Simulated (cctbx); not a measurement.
# Which space group?

Cell: a = 6.1460 Å, b = 3.6760 Å, c = 12.6440 Å, α = 90.00°, β = 100.48°, γ = 90.00°. Expected content of the cell: Ge10 Cr8.

Simulated single-crystal data (cctbx): synchrotron X-rays, λ = 0.7749 Å, to d = 0.7 Å, 80 % of the full sphere, strongest reflection 5000 counts, noise from counting, a 6 % proportional error and a noise floor of 4 counts (s.d.); no absorption, some extinction.

Tests on the unmerged data give:

```text
2737 reflections to d = 0.701 A
centring   violations  <I/sigma> of those
    A        888 of  1373      6.1
    B        875 of  1392      6.2
    C        807 of  1377      5.9
    I        813 of  1374      5.7
    R       1114 of  1828      5.9
    F       1285 of  2071      6.1
Laue class    unique    Rint  (classes that these axes allow; Friedel mates merged)
P -1             1647   0.058
P 1 2/m 1         969   0.067
space group    extra absences  I>4sigma  <I/sigma>
P 1 2 1                 0          0         -  acentric
P 1 21 1                5          0      -0.1  acentric
P 1 m 1                 0          0         -  acentric
P 1 2/m 1               0          0         -  centric
P 1 21/m 1              5          0      -0.1  centric
Wilson B = 0.13 A^2   <|E^2-1|> = 0.928 (0.968 centric, 0.736 acentric)   E^2>4: 3.6 %
shell (A)         n   <I/sigma>
12.44 - 1.40    138     10.1
 1.40 - 1.11    129     11.2
 1.11 - 0.97    113      9.7
 0.97 - 0.88    113      7.7
 0.88 - 0.82    131      8.4
 0.82 - 0.77    111      9.4
 0.77 - 0.73    111      7.3
 0.73 - 0.70    123      7.6
```

Q: Read the symmetry from these tables.

Every centring test has many violations, so the lattice is primitive.

Rint stays low (0.058 to 0.067) up to P 1 2/m 1, the highest class in these axes.

5 settings pass the absence test. The most absences obeyed, 5, belong to P 1 21 1 and P 1 21/m 1, which absences can't tell apart.

⟨|E²−1|⟩ = 0.928 leans to a centrosymmetric structure. The Wilson B of 0.13 Å² means U ≈ 0.0016 Å².

The true group is P2_1/m (no. 11), Laue class 2/m, centrosymmetric. The tables only narrow the choice to the tied entries; cell content, site symmetry and trial solutions must settle it.

This is a model crystal, built by substitution and not relaxed, with assumed displacement parameters.

The run (cctbx, space-group search, Cr4Ge5) took 0.36 s on 1 thread of Arm Neoverse N1, shared host.

[Logs are printed without paths, hosts, clocks, repeated set-up lines and the standing remarks that a program may print on its own settings, such as how far it seeks lower states.]
